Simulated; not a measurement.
# Scatterers in a Hf chain started as a strip of triangles, part 2 of 5

Which defect blocks the current most, and in which spin?

DFT LDA, plane waves, PAW; relaxation of a chain's period (the session's first sound run).

So far. Step 2 (Relaxing the period): The cell's length comes to 2.776 Å with no moment. That is -19 % against the start, more than a small adjustment.

### 3. The perfect wire

This step: DFT LDA, plane waves, PAW; channels and complex bands of a perfect chain.

At the relaxed period the Bloch states of the perfect chain are found at each energy: those that move forward count the open channels, and those that decay describe how a disturbance dies away inside the wire itself. An energy step of 0.035 eV is under the 0.039 eV that the program asks for its thermal average at 300 K.

Input file input.yaml:

```yaml
crystal:
  lattice:
    - [9.0, 0.0, 0.0]
    - [0.0, 7.5, 0.0]
    - [0.0, 0.0, 2.7756544715]
  atoms:
    - { symbol: Hf, position: [0.374878189, 0.5, 0.0] }
    - { symbol: Hf, position: [0.625121811, 0.5, 0.5] }
kpoints:
  mp_grid: { grid: [1, 1, 29] }
scf:
  occupations: { method: fermi_dirac, width: 0.05 }
hamiltonian:
  xc: lda
output:
  transmission:
    e_range: [-2, 2]
    de: 0.035
    kmesh: [1, 1]
    reduced_basis: true
    leads: [[0, 0]]
```

Launch:

```bash
$ dft run input.yaml --threads 4 --pin off --max-ram 8192MiB --backend cpu --events-out ev --progress --plain --runs-dir out
```

Numbers of over 12 decimals in the logs are rounded to 6 here.

The log of the run:

```text
[...]
Crystal: 2 atoms, lattice volume = 187.357 Å³
Basis set: ecut = 420 eV, 3687 PW (Γ)
Bands: 32, of which v1, the nominal top of the filled ones, is band 26 counted from 1 (25 counted from 0)
Symmetry: 8 space group operations
[...]
k-points: 15 of 29
[...]
SCF iter   1: F=—  HF=-30947.803328 eV  |F-HF|=—  |Δ(HF+E_count)|=         —  Δρ=7.92e-3  dr2=4.76e-1  ethr=1.77e-3  ⟨swp⟩=5.5  Hψ=1717  notcnv=0
[...]
SCF iter   9: F=-30947.712089 eV  HF=-30947.712089 eV  |F-HF|=8.47e-9  |Δ(HF+E_count)|=   1.61e-7  Δρ=2.53e-6  dr2=3.04e-8  ethr=1.92e-10  ⟨swp⟩=6.3  Hψ=1625  notcnv=0
SCF 1 converged in 9 iterations: F = -30947.712089 eV  dr2 = 3.04e-8
[...]
transmission: 4 of 24 steps passed
transmission: 8 of 24 steps passed
[...]
transmission: 24 of 24 steps passed
SCF converged after 9 iterations
Free energy (F): -30947.712089 eV
[...]
Internal energy: -30947.683075 eV  (E = F + TS)
E sigma→0 (E₀):  -30947.697582 eV
Entropy (-TS):   -0.029015 eV (-14.507 meV/atom)
Fermi energy:    1.801861 eV
[...]
--- Band table (eV; the first three rows and the last of 15) ---
  k-point 0: bands = [... 22 lower, -2.4093, -1.1269, 1.2973, 1.5217, 1.7890, 2.5450, 3.1986, 3.4016, ... 2 higher]
  k-point 1: bands = [... 22 lower, -2.3602, -1.0626, 1.3068, 1.5491, 1.7855, 2.5745, 3.2004, 3.3909, ... 2 higher]
  k-point 2: bands = [... 22 lower, -2.2156, -0.8718, 1.3340, 1.6303, 1.7702, 2.6639, 3.2050, 3.3553, ... 2 higher]
  k-point 14: bands = [... 22 lower, 0.3535, 0.4173, 0.9646, 1.0047, 3.4651, 3.8597, 4.6689, 4.7346, ... 2 higher]
--- Transmission ---
  basis      : 595 plane waves across, 4 finite elements along
  points     : 1, standing for a mesh of 1 x 1
  filling    : by the input's occupations and mesh, since the crystals that have channels conduct as metals do. If one of these is a semiconductor, that mesh has misplaced its level
  energies   : 115 from -2.000000 to 1.990000 eV about the Fermi level, 0.035000 eV apart; the leads are filled to 0.000000 eV, and channels, transmission and decay are at -0.005000 eV
  crystal 0  : Hf2, at the sites [0, 0], period 2.7757 Å: whole cells are its period
    offset         : up to 0.0000 Å between an atom of the period and one for which it stands
    filled         : 7.5 meV over the level at which it is neutral
    channels       : 3.000000e0 a spin
    conductance    : 3.8773e14 S/m² at 300 K; may be off by some 0.0 % by where its bands' edges are placed, 2.1 % from the distance to neutral
```

It took 49 s on 4 threads of Arm Neoverse V2, shared host; peak memory 0.98 GiB; 3 min of CPU time.

Reading the cycles: dr2 is the Hartree energy of the density residual (eV), the measure of convergence; HF is the Harris–Foulkes estimate of the energy, which meets the free energy F at convergence.

Numbers from this step:

| Quantity | Value |
| --- | --- |
| energy at zero smearing | -30947.6976 eV |
| channels at the energy nearest the Fermi level, one spin | 3 |
| conductance of the lead as this run defines it | 3.378 G₀ |
| band gap | 0 eV |

Table of open channels of the lead, one spin by energy, zero at the Fermi level:

energy (eV), open channels of the lead, one spin and a bar from the least value:
```
   -2.000       2.00 
   -1.895       2.00 
   -1.790       2.00 
   -1.685       2.00 
   -1.615       2.00 
   -1.510       2.00 
   -1.405       4.00 ###############
   -1.300       4.00 ###############
   -1.195       4.00 ###############
   -1.090       2.00 
   -0.985       2.00 
   -0.915       2.00 
   -0.810       4.00 ###############
   -0.705       4.00 ###############
   -0.600       2.00 
   -0.495       3.00 ########
   -0.390       5.00 ######################
   -0.285       3.00 ########
   -0.215       4.00 ###############
   -0.110       4.00 ###############
   -0.005       3.00 ########
    0.100       3.00 ########
    0.205       3.00 ########
    0.310       3.00 ########
    0.415       5.00 ######################
    0.485       5.00 ######################
    0.590       5.00 ######################
    0.695       5.00 ######################
    0.800       4.00 ###############
    0.905       4.00 ###############
    1.010       4.00 ###############
    1.115       4.00 ###############
    1.185       4.00 ###############
    1.290       6.00 ##############################
    1.395       6.00 ##############################
    1.500       5.00 ######################
    1.605       4.00 ###############
    1.710       4.00 ###############
    1.815       6.00 ##############################
    1.885       6.00 ##############################
```

The slowest values at each energy, most degenerate partners merged, listed up to 1.5 1/Å. Im kz of the slowest decaying states against energy, zero at the Fermi level:

```csv
energy (eV),decay 1 (Å⁻¹),decay 2 (Å⁻¹),decay 3 (Å⁻¹),decay 4 (Å⁻¹)
-2.000,0.348,0.507,0.592,0.761
-1.790,0.275,0.464,0.555,0.715
-1.615,0.189,0.424,0.522,0.673
-1.405,0.368,0.480,0.617,0.735
-1.195,0.297,0.434,0.553,0.694
-0.985,0.0987,0.194,0.383,0.476
-0.810,0.132,0.334,0.393,0.614
-0.600,0.0295,0.149,0.234,0.262
-0.390,0.152,0.155,0.505,0.516
-0.215,0.147,0.176,0.430,0.470
-0.005,0.129,0.163,0.260,0.410
0.205,0.0946,0.274,0.297,0.344
0.415,0.265,0.297,0.314,0.749
0.590,0.179,0.302,0.318,0.706
0.800,0.0516,0.297,0.313,0.646
1.010,0.0694,0.282,0.298,0.571
1.185,0.0459,0.261,0.273,0.483
1.395,0.0742,0.211,0.226,0.569
1.605,0.0512,0.0567,0.169,0.381
1.815,0.0542,0.349,0.422,0.644
```

By hand: the program gives 3.8773 × 10^14 S/m² over the cell's cross-section of 67.50 Å² = 6.750 × 10^-19 m², so one cell conducts 2.617 × 10^-4 S. Divided by G0 = 2e²/h = 7.748 × 10^-5 S this is 3.38 G0, a resistance of 3.82 kΩ.

At the computed energy nearest the Fermi level there are 3 channels a spin, and the thermal average gives 3.38 G₀.

### 4. Relaxation of the scattering region, 20 atoms, cutoff 420 eV, defect NO placed at the side, top site

This step: DFT LDA, plane waves, PAW; relaxation of a junction in a chain, ends held.

System of this step: Hf chain started as a strip of triangles, NO placed at the side, top site. The cell holds 20 atoms: 18 Hf, 1 N and 1 O. Its edges and angles: a = 9.000 Å, b = 7.500 Å, c = 24.981 Å, α = 90.0°, β = 90.0°, γ = 90.0°. Regions: held atoms, 12 atoms (12 Hf); free atoms, 8 atoms (6 Hf, 1 N and 1 O). Vacuum lies along a and b. The structure's axis is c.

8 atoms at the defect are free to relax, while 12 stay where the perfect chain has them, so that the ends still repeat as a lead.

Input file input.yaml:

```yaml
crystal:
  lattice:
    - [9.0, 0.0, 0.0]
    - [0.0, 7.5, 0.0]
    - [0.0, 0.0, 24.9808902433]
  atoms:
    - { symbol: Hf, position: [0.374878189, 0.5, 0.0] }
    - { symbol: Hf, position: [0.625121811, 0.5, 0.055555556] }
    - { symbol: Hf, position: [0.374878189, 0.5, 0.111111111] }
    - { symbol: Hf, position: [0.625121811, 0.5, 0.166666667] }
    - { symbol: Hf, position: [0.374878189, 0.5, 0.222222222] }
    - { symbol: Hf, position: [0.625121811, 0.5, 0.277777778] }
    - { symbol: Hf, position: [0.374878189, 0.5, 0.333333333] }
    - { symbol: Hf, position: [0.625121811, 0.5, 0.388888889] }
    - { symbol: Hf, position: [0.374878189, 0.5, 0.444444444] }
    - { symbol: Hf, position: [0.625121811, 0.5, 0.5] }
    - { symbol: Hf, position: [0.374878189, 0.5, 0.555555556] }
    - { symbol: Hf, position: [0.625121811, 0.5, 0.611111111] }
    - { symbol: Hf, position: [0.374878189, 0.5, 0.666666667] }
    - { symbol: Hf, position: [0.625121811, 0.5, 0.722222222] }
    - { symbol: Hf, position: [0.374878189, 0.5, 0.777777778] }
    - { symbol: Hf, position: [0.625121811, 0.5, 0.833333333] }
    - { symbol: Hf, position: [0.374878189, 0.5, 0.888888889] }
    - { symbol: Hf, position: [0.625121811, 0.5, 0.944444444] }
    - { symbol: "N", position: [0.374878189, 0.81816, 0.444444444], spin: 0.3 }
    - { symbol: O, position: [0.374878189, 0.97416, 0.464459744], spin: 0.3 }
magnetization:
  spin_polarized: true
kpoints:
  mp_grid: { grid: [1, 1, 3] }
scf:
  occupations: { method: fermi_dirac, width: 0.05 }
hamiltonian:
  xc: lda
relax:
  constraints: [{ sites: [0, 1, 2, 3, 4, 5, 12, 13, 14, 15, 16, 17] }]
  f_tol: 0.03
  max_steps: 40
```

The log of the run:

```text
Engine: dft, aarch64-unknown-linux-gnu
Pseudopotentials: kind: paw
Pseudopotential: Hf, paw, valence charge 26, recommended cutoff 420 eV (normal), Hf.paw
Pseudopotential: N, paw, valence charge 5, recommended cutoff 420 eV (normal), N.paw
Pseudopotential: O, paw, valence charge 6, recommended cutoff 420 eV (normal), O.paw
Functional definition: SPW92
  exchange = slater_x
  correlation = pw_c
Crystal: 20 atoms, lattice volume = 1686.210 Å³
Basis set: ecut = 420 eV, 32973 PW (Γ)
Bands: 288, of which v1, the nominal top of the filled ones, is band 240 counted from 1 (239 counted from 0)
Symmetry: 1 space group operations
Space group: P1 (ITA 1), of the structure as read, at distance tolerance 1.2e-4 Å
Magnetic group: BNS 1.1 (UNI 1), of the structure as read, at distance tolerance 1.2e-4 Å
k-points: 2 of 3 (time reversal used)
Non-local potential: Hf, projectors of the file, l = 0: 3, l = 1: 2, l = 2: 2, l = 3: 3
Non-local potential: N, projectors of the file, l = 0: 2, l = 1: 2, l = 2: 1
Non-local potential: O, projectors of the file, l = 0: 2, l = 1: 2, l = 2: 1
PAW form: soft (Blöchl's): semilocal exchange-correlation on the pseudo side does not see the compensation charge
PAW frozen core: Hf, regenerated for the run's functional, and the local potential with it (the file was generated under x = pbe(κ = 0.804, μ = 0.219515), c = pbe(β = 0.066725))
PAW frozen core: N, regenerated for the run's functional, and the local potential with it (the file was generated under x = pbe(κ = 0.804, μ = 0.219515), c = pbe(β = 0.066725))
PAW frozen core: O, regenerated for the run's functional, and the local potential with it (the file was generated under x = pbe(κ = 0.804, μ = 0.219515), c = pbe(β = 0.066725))
PAW one-centre angular grid: Hf, 590 points (default); XC on 64 Gauss nodes
PAW one-centre angular grid: N, 110 points (default); XC on 64 Gauss nodes
PAW one-centre angular grid: O, 110 points (default); XC on 64 Gauss nodes
Initial density: superposition of atomic densities (neutral atoms: chi_scale 0, normalization atom)
Starting moments: Σ|m| = 0.6 μB on 2 of 20 sites
Initial wavefunctions: pseudopotential atomic-orbital guess
Functional: x = slater, c = lda
SCF iter   1: F=—  HF=-279486.038809 eV  |F-HF|=—  |Δ(HF+E_count)|=         —  Δρ=2.12e-2 (↑2.12e-2 ↓2.07e-2)  dr2=1.21e2  dr2_m=7.27e-2  M=0.174 μB ∫|m|=0.271 μB  β_m=0.30  ethr=3.10e-3  ⟨swp⟩=7.0  Hψ=4332  notcnv=0  defer=21
Mixer restart at iter 1: flushing history
preconditioner: auto → LDOS  [metal: Δε(μ)=0.034 eV  Ē_g=11.628 eV  σ=0.050 eV  W_gap=0.17  n_scr=302 (ndim 8)  ℏωp=16.6 eV  f_vac=0.580  D(μ)=18.53/eV (n_scr^D=76)]
spin=Collinear: LDOS preconditioning applied to the charge; magnetization (m = ρ↑ − ρ↓) channel mixes plain (no charge-response kernel on spin).
[...]
Magnetization: -0.0000 μB (239.5000 up, 239.5000 down)
Absolute magnetization: 0.0000 μB (∫|ρ↑−ρ↓|, with the PAW one-centre terms)
Spin contamination: 0.0000 ħ² per cell (⟨S²⟩ above its minimum at these occupations)
Per-site moments (μB) at R_I (Å): [(2.08932772080418e-7, 1.091250), (2.1209849697493246e-7, 1.091250), (-2.3050297855901073e-7, 1.091250), (-5.036563897401082e-7, 1.091250), (-5.46972484787551e-8, 1.091250), (-7.229370760024238e-7, 1.091250), (-1.8143063531319038e-7, 1.116732), (-3.0029158749420046e-7, 0.786098), (-3.1618077169397267e-7, 0.821119), (-1.6207721603929774e-7, 0.817716), (8.946879198909094e-7, 0.822534), [...]
Free energy (F): -279465.280915 eV
Harris-Foulkes:  -279465.280915 eV  (|F-HF|=3.45e-8)
Internal energy: -279465.038859 eV  (E = F + TS)
E sigma→0 (E₀):  -279465.159887 eV
Entropy (-TS):   -0.242056 eV (-12.103 meV/atom)
Fermi energy:    2.004972 eV
--- Per-component energies (eV) ---
  E_band       = -7752.872857
  E_kinetic    = 8000.111156
  E_local      = -230781.625901  (includes V_loc(G=0)·N_el)
  E_nonlocal   = -22085.791796
  E_hartree    = 108348.529876
  E_xc         = -5468.015652
  E_vxc        = -4939.769463  (∫ρ·V_xc dr)
  E_paw        = -120624.292878  (= ΣΔE_a)
  E_vpaw       = 25357.141752  (= ΣTr[D̂ρ^β])
  E_aug_tail   = 0.002538  (compensation charges beyond the density's cutoff)
  E_ewald      = -16898.363536
  E_core_change = 44.407332  (= ΣΔE_core)
  E_smearing   = -0.242056  (= −TS)
  E_closure    = 0.000000  (closes the sum)
  Σ components = -279465.280915   (vs F -279465.280915, Δ=0.00e0)
--- Forces (eV/Å), atoms counted from 1 ---
  atom   1  Hf    -0.10072218    -0.03457068     0.00142671
  atom   2  Hf     0.00486731     0.03211279     0.09310588
  atom   3  Hf     0.05074161     0.04468677     0.05117714
  atom   4  Hf     0.01215671    -0.04750935     0.05749887
  atom   5  Hf    -0.07444032     0.15764582     0.52329938
  atom   6  Hf     0.11375870    -0.11400525     0.38667354
  atom   7  Hf    -0.00690026     0.05177223     0.07759123
  atom   8  Hf    -0.05242426    -0.00992137     0.16220499
[...]
atom  17  Hf     0.01797210     0.05421144     0.08853981
  atom  18  Hf     0.04323177    -0.08119182    -0.13619712
  atom  19  N     -0.11681479     0.18748172     0.30539866
  atom  20  O     -0.21517790    -0.48455488     0.29295711
  max |Σ_I F_I| component: 6.94e-5 eV/Å
--- Band table (eV) ---
  k-point 0 ↑: bands = [... 236 lower, 1.8227, 1.8816, 1.9485, 2.0596, 2.1015, 2.1656, 2.2023, 2.2793, ... 44 higher]
  k-point 1 ↑: bands = [... 236 lower, 1.8199, 1.8673, 1.9360, 1.9705, 2.0519, 2.1394, 2.2561, 2.3257, ... 44 higher]
  k-point 0 ↓: bands = [... 236 lower, 1.8227, 1.8816, 1.9485, 2.0596, 2.1015, 2.1656, 2.2023, 2.2793, ... 44 higher]
  k-point 1 ↓: bands = [... 236 lower, 1.8199, 1.8673, 1.9360, 1.9705, 2.0519, 2.1394, 2.2561, 2.3257, ... 44 higher]
End of that report.
Error: geometry relaxation did not converge after 40 steps: max|allowed force component| = 5.29e-1 eV/Å (threshold 3.0e-2). Raise `relax.max_steps` over both its present limit and 40, loosen `relax.f_tol`, or start from a geometry closer to equilibrium. Where this run's directory can be resumed (`checkpoint.write`), a resume goes on for up to `relax.max_steps` more
```

Wall time 34 min (4 threads); peak memory 4.7 GiB.

The run stopped without converging, so none of its numbers is a property of the system.

The program's message: “Error: geometry relaxation did not converge after 40 steps: max|allowed force component| = 5.29e-1 eV/Å (threshold 3.0e-2). Raise `relax.max_steps` over both its present limit and 40, loosen `relax.f_ …”

[end of part 2 of 5]

[Logs are printed without paths, hosts, clocks, repeated set-up lines and the standing remarks that a program may print on its own settings, such as how far it seeks lower states.]

[Hosts, paths, dates, database ids (printed as entryN), source tags and the programs' standing remarks are cut or masked in the printed files.]
